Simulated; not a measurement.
# Stretching the Au chain started as a zigzag, part 3 of 4

Aim: how do moment and conductance of the Au chain started as a zigzag follow its length?

DFT PBE, plane waves, PAW; relaxation of a chain's period (the session's first sound run).

So far, conductance of the lead as this run defines it (G₀): 1.00 in steps 4, 6 and 8.

## Step 9: Strain along the wire, period over the relaxed period 1, k-mesh 1×1×18

This step: DFT PBE, plane waves, PAW; relaxation at a fixed period.

The period is set to 1.0 times the relaxed one and the atoms relax within it, as the point of reference.

input.yaml

```yaml
crystal:
  lattice:
    - [9.0, 0.0, 0.0]
    - [0.0, 7.5, 0.0]
    - [0.0, 0.0, 4.6861181268]
  atoms:
    - { symbol: Au, position: [0.444736493, 0.5, 0.0], spin: 0.5 }
    - { symbol: Au, position: [0.555263507, 0.5, 0.5], spin: 0.5 }
magnetization:
  spin_polarized: true
kpoints:
  mp_grid: { grid: [1, 1, 18] }
scf:
  occupations: { method: fermi_dirac, width: 0.05 }
hamiltonian:
  xc: pbe
relax:
  max_steps: 40
```

Started as:

```
> dft run input.yaml --threads 4 --pin off --max-ram 8192MiB --backend cpu --events-out ev --progress --plain --runs-dir out
```

Numbers of over 12 decimals in the logs are rounded to 6 here.

Output:

```text
[...]
Crystal: 2 atoms, lattice volume = 316.313 Å³
Basis set: ecut = 420 eV, 6177 PW (Γ), exchange–correlation on 128×108×64 points (8 copies of the dense FFT grid, shifted against one another)
Bands: 24, of which v1, the nominal top of the filled ones, is band 19 counted from 1 (18 counted from 0)
Symmetry: 8 space group operations
[...]
k-points: 10 of 18
[...]
--- Forces (eV/Å), atoms counted from 1 ---
  atom   1  Au    -0.00950050     0.00000000     0.00000000
  atom   2  Au     0.00950050    -0.00000000    -0.00000000
  max |Σ_I F_I| component: 0.00e0 eV/Å
--- Relaxed structure (2 steps of the walk, 2 accepted, 0 SCFs on fresh bases) ---
  F+E_penalty+E_count = -26296.14182469 eV   max|allowed force component| = 9.501e-3 eV/Å
  atoms:
    - { symbol: Au, position: [0.444736493, 0.500000, 0.0] }
    - { symbol: Au, position: [0.555263507, 0.500000, 0.500000] }
[key lines of the parts left out:]
SCF converged after 2 iterations
Magnetization: 0.0000 μB (19.0000 up, 19.0000 down)
Free energy (F): -26296.141825 eV
Fermi energy:    -3.065438 eV
```

Run time: 3.3 s. Hardware: 4 threads of Arm Neoverse V2, shared host; peak memory 0.58 GiB.

No atom moved by 0.005 Å in the relaxation.

## Step 10: At a set period, period over the relaxed period 1, k-mesh 1×1×18

This step: DFT PBE, plane waves, PAW; channels and complex bands of a perfect chain.

The period is set to 1.0 times the relaxed one, as the point of reference.

input.yaml, as its differences from that of step 9:

```diff
@@ -16,3 +16,9 @@
   xc: pbe
-relax:
-  max_steps: 40
+output:
+  transmission:
+    e_range: [-2, 2]
+    de: 0.035
+    kmesh: [1, 1]
+    reduced_basis: true
+    leads: [[0, 0]]
+  stress: true
```

Output:

```text
[...]
Crystal: 2 atoms, lattice volume = 316.313 Å³
Basis set: ecut = 420 eV, 6177 PW (Γ)
Bands: 24, of which v1, the nominal top of the filled ones, is band 19 counted from 1 (18 counted from 0)
Symmetry: 8 space group operations
[...]
k-points: 10 of 18
[...]
Starting moments: Σ|m| = 1 μB on 2 of 2 sites
[...]
--- Transmission ---
  basis      : 595 plane waves across, 6 finite elements along
  points     : 1, standing for a mesh of 1 x 1
[...]
crystal 0  : Au2, at the sites [0, 0], period 4.6861 Å: whole cells are its period
[...]
filled         : 0.2 meV under the level at which it is neutral
    channels       : 1.000000e0 up, 1.000000e0 down
[...]
[key lines of the parts left out:]
SCF converged after 13 iterations
Magnetization: 0.0000 μB (19.0000 up, 19.0000 down)
Free energy (F): -26296.141849 eV
Fermi energy:    -3.065482 eV
P = ⅓ Tr σ = -0.0381 GPa (-0.381 kbar)
```

The job ended after 38 s (4 threads; peak memory 0.6 GiB).

At the computed energy nearest the Fermi level there are 1 spin-up and 1 spin-down channels, and the thermal average gives 1.00 G₀.

## Step 11: Strain along the wire, period over the relaxed period 1.04, k-mesh 1×1×17

This step: DFT PBE, plane waves, PAW; relaxation at a fixed period.

The period is set to 1.04 times the relaxed one and the atoms relax within it: the two rows can move towards or away from each other, so bond angles take up part of the strain.

The cell differs from the one that the last finished run ended in (c 4.686 → 4.874 Å).

input.yaml, the sections that differ from step 10:

```yaml
crystal:
  lattice:
    - [9.0, 0.0, 0.0]
    - [0.0, 7.5, 0.0]
    - [0.0, 0.0, 4.8735628519]
  atoms:
    - { symbol: Au, position: [0.444736493, 0.5, 0.0], spin: 0.5 }
    - { symbol: Au, position: [0.555263507, 0.5, 0.5], spin: 0.5 }
kpoints:
  mp_grid: { grid: [1, 1, 17] }
relax:
  max_steps: 40
# magnetization, scf, hamiltonian: as in step 10
# output: removed
```

Output:

```text
[...]
Crystal: 2 atoms, lattice volume = 328.965 Å³
Basis set: ecut = 420 eV, 6403 PW (Γ), exchange–correlation on 128×108×72 points (8 copies of the dense FFT grid, shifted against one another)
Bands: 24, of which v1, the nominal top of the filled ones, is band 19 counted from 1 (18 counted from 0)
Symmetry: 8 space group operations
[...]
k-points: 9 of 17
[...]
--- Forces (eV/Å), atoms counted from 1 ---
  atom   1  Au    -0.00682909     0.00000000     0.00000000
  atom   2  Au     0.00682909     0.00000000     0.00000000
  max |Σ_I F_I| component: 8.67e-19 eV/Å
--- Relaxed structure (4 steps of the walk, 3 accepted, 0 SCFs on fresh bases) ---
  F+E_penalty+E_count = -26296.10143333 eV   max|allowed force component| = 6.829e-3 eV/Å
  atoms:
    - { symbol: Au, position: [0.450575, 0.5, 0.0] }
    - { symbol: Au, position: [0.549425, 0.5, 0.5] }
[key lines of the parts left out:]
SCF converged after 6 iterations
Magnetization: -0.0000 μB (19.0000 up, 19.0000 down)
Free energy (F): -26296.101433 eV
Fermi energy:    -3.457862 eV
```

Elapsed: 7.7 s, on 4 threads; peak memory 0.6 GiB.

The relaxation ends 10 meV an atom lower, with a largest force component of 0.0068 eV/Å.

## Step 12: The chain at a fixed length, period over the relaxed period 1.04, k-mesh 1×1×17

This step: DFT PBE, plane waves, PAW; channels and complex bands of a perfect chain.

The period is set to 1.04 times the relaxed one: the two rows can move towards or away from each other, so bond angles take up part of the strain.

input.yaml, the sections that differ from step 11:

```yaml
crystal:
  lattice:
    - [9.0, 0.0, 0.0]
    - [0.0, 7.5, 0.0]
    - [0.0, 0.0, 4.8735628519]
  atoms:
    - { symbol: Au, position: [0.4505750825, 0.5, 0.0], spin: 0.5 }
    - { symbol: Au, position: [0.5494249175, 0.5, 0.5], spin: 0.5 }
output:
  transmission:
    e_range: [-2, 2]
    de: 0.035
    kmesh: [1, 1]
    reduced_basis: true
    leads: [[0, 0]]
  stress: true
# magnetization, kpoints, scf, hamiltonian: as in step 11
# relax: removed
```

Output:

```text
[...]
Crystal: 2 atoms, lattice volume = 328.965 Å³
Basis set: ecut = 420 eV, 6403 PW (Γ)
Bands: 24, of which v1, the nominal top of the filled ones, is band 19 counted from 1 (18 counted from 0)
Symmetry: 8 space group operations
[...]
k-points: 9 of 17
[...]
Starting moments: Σ|m| = 1 μB on 2 of 2 sites
[...]
--- Transmission ---
  basis      : 595 plane waves across, 6 finite elements along
  points     : 1, standing for a mesh of 1 x 1
[...]
crystal 0  : Au2, at the sites [0, 0], period 4.8736 Å: whole cells are its period
[...]
filled         : 9.5 meV over the level at which it is neutral
    channels       : 1.000000e0 up, 1.000000e0 down
[...]
[key lines of the parts left out:]
SCF converged after 13 iterations
Magnetization: 0.0000 μB (19.0000 up, 19.0000 down)
Free energy (F): -26296.101481 eV
Fermi energy:    -3.457944 eV
P = ⅓ Tr σ = -0.3863 GPa (-3.863 kbar)
```

Run time: 34 s. Hardware: 4 threads; peak memory 0.59 GiB; 2 min of CPU time.

At the computed energy nearest the Fermi level there are 1 spin-up and 1 spin-down channels, and the thermal average gives 1.00 G₀. The change of length costs 0.037 eV a cell and leaves no moment.

## Step 13: Strain along the wire, period over the relaxed period 1.08, k-mesh 1×1×16

This step: DFT PBE, plane waves, PAW; relaxation at a fixed period.

The period is set to 1.08 times the relaxed one and the atoms relax within it: the two rows can move towards or away from each other, so bond angles take up part of the strain.

The cell differs from the one that the last finished run ended in (c 4.874 → 5.061 Å).

input.yaml, the sections that differ from step 12:

```yaml
crystal:
  lattice:
    - [9.0, 0.0, 0.0]
    - [0.0, 7.5, 0.0]
    - [0.0, 0.0, 5.061007577]
  atoms:
    - { symbol: Au, position: [0.444736493, 0.5, 0.0], spin: 0.5 }
    - { symbol: Au, position: [0.555263507, 0.5, 0.5], spin: 0.5 }
kpoints:
  mp_grid: { grid: [1, 1, 16] }
relax:
  max_steps: 40
# magnetization, scf, hamiltonian: as in step 12
# output: removed
```

Output:

```text
[...]
Crystal: 2 atoms, lattice volume = 341.618 Å³
Basis set: ecut = 420 eV, 6691 PW (Γ), exchange–correlation on 128×108×72 points (8 copies of the dense FFT grid, shifted against one another)
Bands: 24, of which v1, the nominal top of the filled ones, is band 19 counted from 1 (18 counted from 0)
Symmetry: 8 space group operations
[...]
k-points: 9 of 16
[...]
--- Forces (eV/Å), atoms counted from 1 ---
  atom   1  Au    -0.00962651     0.00000000     0.00000000
  atom   2  Au     0.00962651     0.00000000     0.00000000
  max |Σ_I F_I| component: 3.47e-18 eV/Å
--- Relaxed structure (4 steps of the walk, 4 accepted, 0 SCFs on fresh bases) ---
  F+E_penalty+E_count = -26295.97836235 eV   max|allowed force component| = 9.627e-3 eV/Å
  atoms:
    - { symbol: Au, position: [0.455546, 0.5, 0.0] }
    - { symbol: Au, position: [0.544454, 0.5, 0.500000] }
[key lines of the parts left out:]
SCF converged after 7 iterations
Magnetization: -0.0000 μB (19.0000 up, 19.0000 down)
Free energy (F): -26295.978362 eV
Fermi energy:    -3.778114 eV
```

It took 8.6 s on 4 threads; peak memory 0.61 GiB.

The relaxation ends 29 meV an atom lower, with a largest force component of 0.0096 eV/Å.

## Step 14: The chain at a fixed length, period over the relaxed period 1.08, k-mesh 1×1×16

This step: DFT PBE, plane waves, PAW; channels and complex bands of a perfect chain.

The period is set to 1.08 times the relaxed one: the two rows can move towards or away from each other, so bond angles take up part of the strain.

input.yaml, the sections that differ from step 13:

```yaml
crystal:
  lattice:
    - [9.0, 0.0, 0.0]
    - [0.0, 7.5, 0.0]
    - [0.0, 0.0, 5.061007577]
  atoms:
    - { symbol: Au, position: [0.4555463702, 0.5, 0.0], spin: 0.5 }
    - { symbol: Au, position: [0.5444536298, 0.5, 0.5], spin: 0.5 }
output:
  transmission:
    e_range: [-2, 2]
    de: 0.035
    kmesh: [1, 1]
    reduced_basis: true
    leads: [[0, 0]]
  stress: true
# magnetization, kpoints, scf, hamiltonian: as in step 13
# relax: removed
```

Output:

```text
[...]
Crystal: 2 atoms, lattice volume = 341.618 Å³
Basis set: ecut = 420 eV, 6691 PW (Γ)
Bands: 24, of which v1, the nominal top of the filled ones, is band 19 counted from 1 (18 counted from 0)
Symmetry: 8 space group operations
[...]
k-points: 9 of 16
[...]
Starting moments: Σ|m| = 1 μB on 2 of 2 sites
[...]
--- Transmission ---
  basis      : 595 plane waves across, 7 finite elements along
  points     : 1, standing for a mesh of 1 x 1
[...]
crystal 0  : Au2, at the sites [0, 0], period 5.0610 Å: whole cells are its period
[...]
filled         : 0.4 meV over the level at which it is neutral
    channels       : 1.000000e0 up, 1.000000e0 down
[...]
[key lines of the parts left out:]
SCF converged after 14 iterations
Magnetization: 0.0000 μB (19.0000 up, 19.0000 down)
Free energy (F): -26295.978412 eV
Fermi energy:    -3.778190 eV
P = ⅓ Tr σ = -0.6379 GPa (-6.379 kbar)
```

The job ended after 42 s (4 threads; peak memory 0.61 GiB; 2.4 min of CPU time).

At the computed energy nearest the Fermi level there are 1 spin-up and 1 spin-down channels, and the thermal average gives 1.00 G₀. The change of length costs 0.164 eV a cell and leaves no moment.

## Step 15: At a strained period, period over the relaxed period 1.13, k-mesh 1×1×16

This step: DFT PBE, plane waves, PAW; relaxation at a fixed period.

The period is set to 1.13 times the relaxed one and the atoms relax within it: the two rows can move towards or away from each other, so bond angles take up part of the strain.

The cell differs from the one that the last finished run ended in (c 5.061 → 5.295 Å).

input.yaml, the sections that differ from step 14:

```yaml
crystal:
  lattice:
    - [9.0, 0.0, 0.0]
    - [0.0, 7.5, 0.0]
    - [0.0, 0.0, 5.2953134833]
  atoms:
    - { symbol: Au, position: [0.444736493, 0.5, 0.0], spin: 0.5 }
    - { symbol: Au, position: [0.555263507, 0.5, 0.5], spin: 0.5 }
relax:
  max_steps: 40
# magnetization, kpoints, scf, hamiltonian: as in step 14
# output: removed
```

Output:

```text
[...]
Crystal: 2 atoms, lattice volume = 357.434 Å³
Basis set: ecut = 420 eV, 7003 PW (Γ), exchange–correlation on 128×108×72 points (8 copies of the dense FFT grid, shifted against one another)
Bands: 24, of which v1, the nominal top of the filled ones, is band 19 counted from 1 (18 counted from 0)
Symmetry: 8 space group operations
[...]
k-points: 9 of 16
[...]
--- Forces (eV/Å), atoms counted from 1 ---
  atom   1  Au     0.00328077     0.00000000     0.00000000
  atom   2  Au    -0.00328077     0.00000000     0.00000000
  max |Σ_I F_I| component: 4.34e-19 eV/Å
--- Relaxed structure (4 steps of the walk, 4 accepted, 0 SCFs on fresh bases) ---
  F+E_penalty+E_count = -26295.77052704 eV   max|allowed force component| = 3.281e-3 eV/Å
  atoms:
    - { symbol: Au, position: [0.463192, 0.5, 0.0] }
    - { symbol: Au, position: [0.536808, 0.5, 0.5] }
[key lines of the parts left out:]
SCF converged after 7 iterations
Magnetization: -0.0000 μB (19.0000 up, 19.0000 down)
Free energy (F): -26295.770527 eV
Fermi energy:    -4.023136 eV
```

Elapsed: 8.7 s, on 4 threads; peak memory 0.62 GiB.

The relaxation ends 58 meV an atom lower, with a largest force component of 0.0033 eV/Å.

## Step 16: At a set period, period over the relaxed period 1.13, k-mesh 1×1×16

This step: DFT PBE, plane waves, PAW; channels and complex bands of a perfect chain.

The period is set to 1.13 times the relaxed one: the two rows can move towards or away from each other, so bond angles take up part of the strain.

input.yaml, the sections that differ from step 15:

```yaml
crystal:
  lattice:
    - [9.0, 0.0, 0.0]
    - [0.0, 7.5, 0.0]
    - [0.0, 0.0, 5.2953134833]
  atoms:
    - { symbol: Au, position: [0.4631922647, 0.5, 0.0], spin: 0.5 }
    - { symbol: Au, position: [0.5368077353, 0.5, 0.5], spin: 0.5 }
output:
  transmission:
    e_range: [-2, 2]
    de: 0.035
    kmesh: [1, 1]
    reduced_basis: true
    leads: [[0, 0]]
  stress: true
# magnetization, kpoints, scf, hamiltonian: as in step 15
# relax: removed
```

Output:

```text
[...]
Crystal: 2 atoms, lattice volume = 357.434 Å³
Basis set: ecut = 420 eV, 7003 PW (Γ)
Bands: 24, of which v1, the nominal top of the filled ones, is band 19 counted from 1 (18 counted from 0)
Symmetry: 8 space group operations
[...]
k-points: 9 of 16
[...]
Starting moments: Σ|m| = 1 μB on 2 of 2 sites
[...]
--- Transmission ---
  basis      : 595 plane waves across, 7 finite elements along
  points     : 1, standing for a mesh of 1 x 1
[...]
crystal 0  : Au2, at the sites [0, 0], period 5.2953 Å: whole cells are its period
[...]
filled         : 5.3 meV over the level at which it is neutral
    channels       : 1.000000e0 up, 1.000000e0 down
[...]
[key lines of the parts left out:]
SCF converged after 14 iterations
Magnetization: -0.0000 μB (19.0000 up, 19.0000 down)
Free energy (F): -26295.770558 eV
Fermi energy:    -4.023194 eV
P = ⅓ Tr σ = -0.7959 GPa (-7.959 kbar)
```

The job ended after 38 s (4 threads; peak memory 0.61 GiB).

Open channels of the lead against energy, zero at the Fermi level:

```csv
energy (eV),spin up,spin down
-2.00,2,2
-1.90,2,2
-1.79,3,3
-1.69,3,3
-1.58,3,3
-1.48,3,3
-1.37,3,3
-1.23,3,3
-1.12,3,3
-1.02,5,5
-0.92,5,5
-0.81,2,2
-0.70,3,3
-0.60,3,3
-0.49,3,3
-0.39,4,4
-0.28,4,4
-0.18,1,1
-0.07,1,1
-0.01,1,1
0.07,1,1
0.17,1,1
0.28,1,1
0.38,1,1
0.48,1,1
0.59,1,1
0.69,1,1
0.80,1,1
0.91,1,1
1.01,1,1
1.11,1,1
1.22,1,1
1.36,1,1
1.47,1,1
1.57,1,1
1.68,1,1
1.78,1,1
1.89,1,1
1.99,1,1
```

At the computed energy nearest the Fermi level there are 1 spin-up and 1 spin-down channels, and the thermal average gives 1.00 G₀. The change of length costs 0.373 eV a cell and leaves no moment.

## Step 17: At a strained period, period over the relaxed period 1.2, k-mesh 1×1×15

This step: DFT PBE, plane waves, PAW; relaxation at a fixed period.

The period is set to 1.2 times the relaxed one and the atoms relax within it: the two rows can move towards or away from each other, so bond angles take up part of the strain.

The cell differs from the one that the last finished run ended in (c 5.295 → 5.623 Å).

input.yaml, the sections that differ from step 16:

```yaml
crystal:
  lattice:
    - [9.0, 0.0, 0.0]
    - [0.0, 7.5, 0.0]
    - [0.0, 0.0, 5.6233417522]
  atoms:
    - { symbol: Au, position: [0.444736493, 0.5, 0.0], spin: 0.5 }
    - { symbol: Au, position: [0.555263507, 0.5, 0.5], spin: 0.5 }
kpoints:
  mp_grid: { grid: [1, 1, 15] }
relax:
  max_steps: 40
# magnetization, scf, hamiltonian: as in step 16
# output: removed
```

Output:

```text
[...]
Crystal: 2 atoms, lattice volume = 379.576 Å³
Basis set: ecut = 420 eV, 7457 PW (Γ), exchange–correlation on 128×108×80 points (8 copies of the dense FFT grid, shifted against one another)
Bands: 24, of which v1, the nominal top of the filled ones, is band 19 counted from 1 (18 counted from 0)
Symmetry: 8 space group operations
[...]
k-points: 8 of 15
[...]
--- Forces (eV/Å), atoms counted from 1 ---
  atom   1  Au     0.00230651     0.00000000     0.00000000
  atom   2  Au    -0.00230651     0.00000000     0.00000000
  max |Σ_I F_I| component: 0.00e0 eV/Å
--- Relaxed structure (5 steps of the walk, 5 accepted, 0 SCFs on fresh bases) ---
  F+E_penalty+E_count = -26295.43923822 eV   max|allowed force component| = 2.307e-3 eV/Å
  atoms:
    - { symbol: Au, position: [0.482384, 0.5, 0.0] }
    - { symbol: Au, position: [0.517616, 0.5, 0.5] }
[key lines of the parts left out:]
SCF converged after 7 iterations
Magnetization: 0.0000 μB (19.0000 up, 19.0000 down)
Free energy (F): -26295.439238 eV
Fermi energy:    -4.153945 eV
```

The job ended after 10 s (4 threads; peak memory 0.62 GiB).

The relaxation ends 104 meV an atom lower, with a largest force component of 0.0023 eV/Å.

## Step 18: The chain at a fixed length, period over the relaxed period 1.2, k-mesh 1×1×15

This step: DFT PBE, plane waves, PAW; channels and complex bands of a perfect chain.

The period is set to 1.2 times the relaxed one: the two rows can move towards or away from each other, so bond angles take up part of the strain.

input.yaml, the sections that differ from step 17:

```yaml
crystal:
  lattice:
    - [9.0, 0.0, 0.0]
    - [0.0, 7.5, 0.0]
    - [0.0, 0.0, 5.6233417522]
  atoms:
    - { symbol: Au, position: [0.4823842956, 0.5, 0.0], spin: 0.5 }
    - { symbol: Au, position: [0.5176157044, 0.5, 0.5], spin: 0.5 }
output:
  transmission:
    e_range: [-2, 2]
    de: 0.035
    kmesh: [1, 1]
    reduced_basis: true
    leads: [[0, 0]]
  stress: true
# magnetization, kpoints, scf, hamiltonian: as in step 17
# relax: removed
```

Output:

```text
[...]
Crystal: 2 atoms, lattice volume = 379.576 Å³
Basis set: ecut = 420 eV, 7457 PW (Γ)
Bands: 24, of which v1, the nominal top of the filled ones, is band 19 counted from 1 (18 counted from 0)
Symmetry: 8 space group operations
[...]
k-points: 8 of 15
[...]
Starting moments: Σ|m| = 1 μB on 2 of 2 sites
[...]
--- Transmission ---
  basis      : 595 plane waves across, 7 finite elements along
  points     : 1, standing for a mesh of 1 x 1
[...]
crystal 0  : Au2, at the sites [0, 0], period 5.6233 Å: whole cells are its period
[...]
filled         : 21.1 meV over the level at which it is neutral
    channels       : 1.000000e0 up, 1.000000e0 down
[...]
[key lines of the parts left out:]
SCF converged after 13 iterations
Magnetization: -0.0000 μB (19.0000 up, 19.0000 down)
Free energy (F): -26295.439287 eV
Fermi energy:    -4.154014 eV
P = ⅓ Tr σ = -0.8539 GPa (-8.539 kbar)
```

It took 23 s on 4 threads; peak memory 0.61 GiB.

At the computed energy nearest the Fermi level there are 1 spin-up and 1 spin-down channels, and the thermal average gives 1.00 G₀. The change of length costs 0.704 eV a cell and leaves no moment.

(Continued in part 4 of 4.)

[Logs are printed without paths, hosts, clocks, repeated set-up lines and the standing remarks that a program may print on its own settings, such as how far it seeks lower states.]

[Hosts, paths, dates, database ids (printed as entryN), source tags and the programs' standing remarks are cut or masked in the printed files.]
